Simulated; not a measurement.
### Lattice dynamics of CaSbCN (built on the sites of a database entry of CaCN2)

Symmetry: R3m, No. 160, trigonal system. Conventional cell: a = 4.226 Å, b = 4.226 Å, c = 17.505 Å, α = 90.00°, β = 90.00°, γ = 120.00°. Nearest to Ca lie 3 N at 2.55 Å and 3 Sb at 3.10 Å and 3 C at 3.13 Å. C has 1 N at 1.23 Å and 1 Sb at 1.97 Å and 3 Ca at 3.13 Å nearest. N has 1 C at 1.23 Å and 3 Ca at 2.55 Å nearest. Nearest to Sb lie 1 C at 1.97 Å. Farther neighbours and most contacts between anions are not listed.

```xyz
4
Lattice="2.1128 1.2198 5.8351 -2.1128 1.2198 5.8351 0.0000 -2.4396 5.8351" Properties=species:S:1:pos:R:3 pbc="T T T"
Ca    0.0000    0.0000   -0.5368
C     0.0000    0.0000    9.1777
N     0.0000    0.0000   10.4050
Sb    0.0000    0.0000    7.2121
```

| Property | Result |
| --- | --- |
| method | DFT PBEsol, scalar-relativistic, plane waves, PAW |
| program | unnamed code |
| settings of one run | cutoff 420 eV, 9×9×9 k-mesh, 3×3×3 q-mesh, fixed occupations |
| cost | 5 runs, 13 min in all on 8 threads of Intel Xeon Platinum 8488C (Sapphire Rapids), shared host (the runs of this entry) |
| notes | The structure was built from a prototype and need not be the compound’s stable phase. The program’s warnings: phonon interpolation lacks quadrupole term and vibrations at or below zero. The program warns that the interpolation holds no quadrupole term, so branches close to Γ can be off in this crystal. Spin-orbit coupling is left out, which can matter for the heavy elements here. The starting cell was built on a prototype and not taken from a measurement, so the phase need not exist. With the macroscopic field of the longitudinal modes the top of the zone-centre spectrum lies at 1817 cm⁻¹, against 1742 cm⁻¹ without it. These are harmonic frequencies at zero temperature: anharmonic shifts, linewidths and thermal expansion are left out. |
| space group after relaxation (within 0.01 Å) | R3m |
| volume per atom | 22.6 Å³ |
| gap on the k-mesh | 0.323 eV |
| highest optical mode at the zone centre (no LO-TO term) | 1742 cm⁻¹ |
| top of the zone-centre spectrum with the field | 1817 cm⁻¹ |
| lowest optical zone-centre mode | 66.7 cm⁻¹ |
| mean high-frequency dielectric constant | 8.38 |
| mean static dielectric constant | 16.9 |
| largest Born charge (third of the trace) | 2.96 e |
| lowest mode on the q mesh (acoustic modes at Γ apart) | -36.5 cm⁻¹ |
| highest frequency on the path or at a solved wavevector | 1817 cm⁻¹ |
| imaginary modes on the 3×3×3 q mesh | yes |

Modes are clearly imaginary (beyond 10i cm⁻¹) at 3 of the 6 irreducible wavevectors, most at q = (0.333, 0.333, 0.333) (36.5i cm⁻¹), so this structure is not a minimum of the energy. Without the field, the optical modes at Γ span 67 to 1742 cm⁻¹.

[Logs are printed without paths, hosts, clocks, repeated set-up lines and the standing remarks that a program may print on its own settings, such as how far it seeks lower states.]

[Hosts, paths, dates, database ids (printed as entryN), source tags and the programs' standing remarks are cut or masked in the printed files.]
